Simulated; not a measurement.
# Os on Al(111), three quarters in the top layer, both faces: core shifts and d bands, part 2 of 4

Aim: core-level shifts, shell centres and work function of Os on Al(111), three quarters in the top layer, both faces. Spin–orbit coupling is left out of the bands throughout.

DFT, PBE, plane-wave PAW, default files, scalar-relativistic (the session's first sound run).

So far, work function, upper face (eV): step 2 (the clean face) 4.09.

## Step 3: Relaxing the atoms

System of this step: Al7Os3. The cell holds 20 atoms: 6 Os and 14 Al. Cell: a = 5.713 Å, b = 5.713 Å, c = 23.330 Å, α = 90.0°, β = 90.0°, γ = 60.0°. It derives from Al. How the cell was made: overlayer; added: Os; how: three quarters in the top layer, both faces. Regions: L1, 4 atoms (1 Al and 3 Os); L2, 4 atoms (4 Al); L3, 4 atoms (4 Al); rest, 8 atoms (5 Al and 3 Os). Vacuum lies along c.

The cut or typed positions aren't at rest, and spectra shift with geometry, so the relaxation comes first. 4 atoms are held to stand for the bulk.

Contents of input.yaml:

```yaml
crystal:
  lattice:
    - [5.713422792, 0.0, 0.0]
    - [2.856711396, 4.9479692804, 0.0]
    - [0.0, 0.0, 23.3299803501]
  atoms:
    - { symbol: Os, position: [0.0, 0.0, 0.699956884] }
    - { symbol: Os, position: [0.5, 0.0, 0.699956884] }
    - { symbol: Os, position: [0.0, 0.5, 0.699956884] }
    - { symbol: Al, position: [0.5, 0.5, 0.699956884] }
    - { symbol: Al, position: [0.833333333, 0.333333333, 0.599978442] }
    - { symbol: Al, position: [0.333333333, 0.333333333, 0.599978442] }
    - { symbol: Al, position: [0.833333333, 0.833333333, 0.599978442] }
    - { symbol: Al, position: [0.333333333, 0.833333333, 0.599978442] }
    - { symbol: Al, position: [0.166666667, 0.166666667, 0.5] }
    - { symbol: Al, position: [0.666666667, 0.166666667, 0.5] }
    - { symbol: Al, position: [0.166666667, 0.666666667, 0.5] }
    - { symbol: Al, position: [0.666666667, 0.666666667, 0.5] }
    - { symbol: Al, position: [0.0, 0.0, 0.400021558] }
    - { symbol: Al, position: [0.5, 0.0, 0.400021558] }
    - { symbol: Al, position: [0.0, 0.5, 0.400021558] }
    - { symbol: Al, position: [0.5, 0.5, 0.400021558] }
    - { symbol: Os, position: [0.833333333, 0.333333333, 0.300043116] }
    - { symbol: Os, position: [0.333333333, 0.333333333, 0.300043116] }
    - { symbol: Os, position: [0.833333333, 0.833333333, 0.300043116] }
    - { symbol: Al, position: [0.333333333, 0.833333333, 0.300043116] }
kpoints:
  mp_grid: { grid: [6, 6, 1] }
scf:
  occupations: { method: fermi_dirac, width: 0.05 }
  n_extra_bands: 16
hamiltonian:
  xc: pbe
  pseudopotentials: { kind: paw }
output:
  forces: true
  write_potential: true
  volumetric_format: []
relax:
  f_tol: 0.03
  max_steps: 45
  constraints: [{ sites: [8, 9, 10, 11] }]
```

On the command line:

```bash
> dft run input.yaml --threads 4 --pin off --max-ram 14336MiB --backend cpu --events-out ev --progress --plain --runs-dir out
```

Numbers of over 12 decimals in the logs are rounded to 6 here.

The program printed:

```text
[...]
Crystal: 20 atoms, lattice volume = 659.535 Å³
Basis set: ecut = 420 eV, 12941 PW (Γ), exchange–correlation on 80×80×320 points (8 copies of the dense FFT grid, shifted against one another)
Bands: 85, of which v1, the nominal top of the filled ones, is band 69 counted from 1 (68 counted from 0)
Symmetry: 4 space group operations
[...]
k-points: 13 of 36
[...]
SCF iter   1: F=—  HF=-75822.592864 eV  |F-HF|=—  |Δ(HF+E_count)|=         —  Δρ=4.96e-3  dr2=1.38e-1  ethr=1.77e-3  ⟨swp⟩=9.2  Hψ=5617  notcnv=0  defer=1
[...]
SCF iter   6: F=-75822.594001 eV  HF=-75822.594000 eV  |F-HF|=1.02e-6  |Δ(HF+E_count)|=   5.73e-6  Δρ=1.12e-5  dr2=5.60e-7  ethr=1.39e-8  ⟨swp⟩=11.4  Hψ=10353  notcnv=0
SCF 1 converged in 6 iterations: F = -75822.594001 eV  dr2 = 5.60e-7
[...]
relax step   1: F+E_penalty+E_count = -75822.59400056 eV  Δ(F+E_penalty+E_count) = +0.000e0 eV  max|allowed force component| = 1.814e0 eV/Å  Δτ_max = 0.0000 Å  (6 SCF iters, dr2 threshold 2.25e-5 eV, accepted)
[...]
SCF iter   1: F=—  HF=-75825.576976 eV  |F-HF|=—  |Δ(HF+E_count)|=         —  Δρ=1.76e-2  dr2=6.07e0  ethr=3.10e-3  ⟨swp⟩=6.8  Hψ=3320  notcnv=0  defer=3
[...]
SCF iter   6: F=-75824.844108 eV  HF=-75824.844097 eV  |F-HF|=1.13e-5  |Δ(HF+E_count)|=   3.47e-5  Δρ=5.50e-5  dr2=1.21e-5  ethr=7.25e-8  ⟨swp⟩=12.2  Hψ=11369  notcnv=0
SCF 2 converged in 6 iterations: F = -75824.844108 eV  dr2 = 1.21e-5
relax step   2: F+E_penalty+E_count = -75824.84410841 eV  Δ(F+E_penalty+E_count) = -2.250e0 eV  max|allowed force component| = 8.489e-1 eV/Å  Δτ_max = 0.1984 Å  (6 SCF iters, dr2 threshold 1.00e-4 eV, accepted)
[...]
SCF iter   7: F=-75825.281592 eV  HF=-75825.281602 eV  |F-HF|=9.90e-6  |Δ(HF+E_count)|=   1.14e-5  Δρ=3.54e-5  dr2=1.75e-5  ethr=3.26e-8  ⟨swp⟩=12.3  Hψ=10778  notcnv=0
SCF 3 converged in 7 iterations: F = -75825.281592 eV  dr2 = 1.75e-5
relax step   3: F+E_penalty+E_count = -75825.28159213 eV  Δ(F+E_penalty+E_count) = -4.375e-1 eV  max|allowed force component| = 2.442e-1 eV/Å  Δτ_max = 0.1991 Å  (7 SCF iters, dr2 threshold 4.50e-5 eV, accepted)
[...]
relax step   4: F+E_penalty+E_count = -75825.37054599 eV  Δ(F+E_penalty+E_count) = -8.895e-2 eV  max|allowed force component| = 2.034e-1 eV/Å  Δτ_max = 0.1294 Å  (7 SCF iters, dr2 threshold 4.94e-6 eV, accepted)
[...]
relax step   5: F+E_penalty+E_count = -75825.40462948 eV  Δ(F+E_penalty+E_count) = -3.408e-2 eV  max|allowed force component| = 2.465e-1 eV/Å  Δτ_max = 0.0376 Å  (6 SCF iters, dr2 threshold 3.42e-6 eV, accepted)
[...]
relax step   6: F+E_penalty+E_count = -75825.49593636 eV  Δ(F+E_penalty+E_count) = -9.131e-2 eV  max|allowed force component| = 3.744e-1 eV/Å  Δτ_max = 0.0541 Å  (5 SCF iters, dr2 threshold 4.21e-5 eV, accepted)
[...]
relax step   7: F+E_penalty+E_count = -75825.55013360 eV  Δ(F+E_penalty+E_count) = -5.420e-2 eV  max|allowed force component| = 9.463e-1 eV/Å  Δτ_max = 0.1946 Å  (6 SCF iters, dr2 threshold 1.00e-4 eV, accepted)
[...]
relax step   8: F+E_penalty+E_count = -75825.67584392 eV  Δ(F+E_penalty+E_count) = -1.257e-1 eV  max|allowed force component| = 1.756e-1 eV/Å  Δτ_max = 0.0850 Å  (5 SCF iters, dr2 threshold 1.00e-4 eV, accepted)
[...]
relax step   9: F+E_penalty+E_count = -75825.68251316 eV  Δ(F+E_penalty+E_count) = -6.669e-3 eV  max|allowed force component| = 8.478e-2 eV/Å  Δτ_max = 0.0601 Å  (6 SCF iters, dr2 threshold 1.93e-6 eV, accepted)
SCF iter   1: F=—  HF=-75825.691443 eV  |F-HF|=—  |Δ(HF+E_count)|=         —  Δρ=1.06e-3  dr2=1.12e-2  ethr=3.34e-5  ⟨swp⟩=2.6  Hψ=2214  notcnv=0  defer=27
[...]
SCF iter   7: F=-75825.688499 eV  HF=-75825.688499 eV  |F-HF|=1.90e-8  |Δ(HF+E_count)|=   2.73e-7  Δρ=1.06e-6  dr2=1.32e-8  ethr=7.25e-11  ⟨swp⟩=11.2  Hψ=8411  notcnv=0
SCF 10 converged in 7 iterations: F = -75825.688499 eV  dr2 = 1.32e-8
relax step  10: F+E_penalty+E_count = -75825.68849908 eV  Δ(F+E_penalty+E_count) = -5.986e-3 eV  max|allowed force component| = 1.499e-2 eV/Å  Δτ_max = 0.0198 Å  (7 SCF iters, accepted)
NSCF: frozen V_eff on 13 k-points
[...]
SCF converged after 7 iterations
Free energy (F): -75825.688499 eV
[...]
Internal energy: -75825.554002 eV  (E = F + TS)
E sigma→0 (E₀):  -75825.621251 eV
Entropy (-TS):   -0.134497 eV (-6.725 meV/atom)
Fermi energy:    3.477002 eV
[...]
--- Forces (eV/Å), atoms counted from 1 ---
  atom   1  Os     0.00136517     0.00635625    -0.01391274
  atom   2  Os    -0.00136517     0.00635625    -0.01391274
  atom   3  Os     0.00000000    -0.00103898     0.01499441
  atom   4  Al    -0.00000000    -0.00694468     0.00473670
  atom   5  Al    -0.00479478    -0.00385231    -0.00827175
  atom   6  Al     0.00479478    -0.00385231    -0.00827175
  atom   7  Al     0.00000000    -0.00559739     0.00914885
  atom   8  Al    -0.00000000     0.00369949     0.00745438
  atom   9  Al     0.00000000     0.03876410     0.15933211
  atom  10  Al    -0.00000000    -0.03876410    -0.15933211
  atom  11  Al     0.00515724    -0.00000000    -0.00000000
  atom  12  Al    -0.00515724     0.00000000     0.00000000
  atom  13  Al     0.00479478     0.00385231     0.00827175
  atom  14  Al    -0.00479478     0.00385231     0.00827175
  atom  15  Al    -0.00000000     0.00559739    -0.00914885
  atom  16  Al     0.00000000    -0.00369949    -0.00745438
  atom  17  Os    -0.00136517    -0.00635625     0.01391274
  atom  18  Os     0.00136517    -0.00635625     0.01391274
  atom  19  Os    -0.00000000     0.00103898    -0.01499441
  atom  20  Al     0.00000000     0.00694468    -0.00473670
  max |Σ_I F_I| component: 1.91e-17 eV/Å
--- Band table (eV; the first three rows and the last of 13) ---
  k-point 0: bands = [... 65 lower, 3.0877, 3.1646, 3.1770, 3.2775, 3.5164, 3.5277, 3.5416, 3.6768, ... 12 higher]
  k-point 1: bands = [... 65 lower, 2.9457, 3.2919, 3.3951, 3.4080, 3.5167, 3.6619, 3.7144, 3.7250, ... 12 higher]
  k-point 2: bands = [... 65 lower, 3.1722, 3.3182, 3.4217, 3.5296, 3.5467, 3.5971, 3.9922, 4.0983, ... 12 higher]
  k-point 12: bands = [... 65 lower, 2.9284, 3.1033, 3.2535, 3.3235, 3.5866, 3.8038, 3.9550, 4.1303, ... 12 higher]
--- Relaxed structure (10 steps of the walk, 10 accepted, 0 SCFs on fresh bases) ---
  F+E_penalty+E_count = -75825.68849908 eV   max|allowed force component| = 1.499e-2 eV/Å
  atoms:
    - { symbol: Os, position: [-0.033117, 0.016335, 0.681535] }
    - { symbol: Os, position: [0.516781, 0.016335, 0.681535] }
    - { symbol: Os, position: [0.024771, 0.450458, 0.680525] }
    - { symbol: Al, position: [0.477247, 0.545505, 0.698219] }
    - { symbol: Al, position: [0.823259, 0.337091, 0.596346] }
    - { symbol: Al, position: [0.339650, 0.337091, 0.596346] }
    - { symbol: Al, position: [0.844438, 0.811123, 0.598668] }
    - { symbol: Al, position: [0.328825, 0.842351, 0.599122] }
    - { symbol: Al, position: [0.166667, 0.166667, 0.5] }
    - { symbol: Al, position: [0.666667, 0.166667, 0.5] }
    - { symbol: Al, position: [0.166667, 0.666667, 0.5] }
    - { symbol: Al, position: [0.666667, 0.666667, 0.5] }
    - { symbol: Al, position: [0.010074, -0.00375733, 0.403654] }
    - { symbol: Al, position: [0.493683, -0.00375733, 0.403654] }
    - { symbol: Al, position: [-0.011105, 0.522210, 0.401332] }
    - { symbol: Al, position: [0.504509, 0.490983, 0.400878] }
    - { symbol: Os, position: [0.866450, 0.316998, 0.318465] }
    - { symbol: Os, position: [0.316552, 0.316998, 0.318465] }
    - { symbol: Os, position: [0.808562, 0.882875, 0.319475] }
    - { symbol: Al, position: [0.356086, 0.787828, 0.301781] }
```

Wall time 2 min (4 threads of Arm Neoverse V1, shared host); peak memory 1.7 GiB; 7.8 min of CPU time.

Relaxation path:

```tsv
step	energy less that of the first step (eV)	largest force component (eV/Å)
1	0.0000	1.8136
2	-2.2501	0.8489
3	-2.6876	0.2442
4	-2.7765	0.2034
5	-2.8106	0.2465
6	-2.9019	0.3744
7	-2.9561	0.9463
8	-3.0818	0.1756
9	-3.0885	0.0848
10	-3.0945	0.0150
```

Forces are held to the 4 operations that the run works with; a distortion that breaks them can't arise in this run.

The atoms that moved most (Å):

```tsv
atom	dx	dy	dz	length
Os19	0.000	0.245	0.453	0.515
Os3	0.000	-0.245	-0.453	0.515
Os17	0.143	-0.081	0.430	0.460
Os2	0.143	0.081	-0.430	0.460
Os1	-0.143	0.081	-0.430	0.460
Os18	-0.143	-0.081	0.430	0.460
Al4	0.000	0.225	-0.041	0.229
Al20	0.000	-0.225	0.041	0.229
```

This step gave:

- free energy: -75825.6885 eV
- energy at zero smearing: -75825.6213 eV
- smearing term TS: 0.1345 eV
- Fermi energy: 3.477 eV
- symmetry operations: 4
- work function, upper face: 4.747 eV
- work function, lower face: 4.747 eV

The relaxation ends 155 meV an atom lower, with a largest force component of 0.015 eV/Å on the free atoms. For the work function, upper face, step 2 gave 4.09 eV; this run, with 20 atoms, gives 4.75 eV (+16 %).

(Continued in part 3 of 4.)

[Logs are printed without paths, hosts, clocks, repeated set-up lines and the standing remarks that a program may print on its own settings, such as how far it seeks lower states.]

[Hosts, paths, dates, database ids (printed as entryN), source tags and the programs' standing remarks are cut or masked in the printed files.]

[Maps of the electrostatic potential energy from the program leave out the sawtooth potential of an applied field or a dipole correction, so their vacuum need not be flat; work functions include it.]
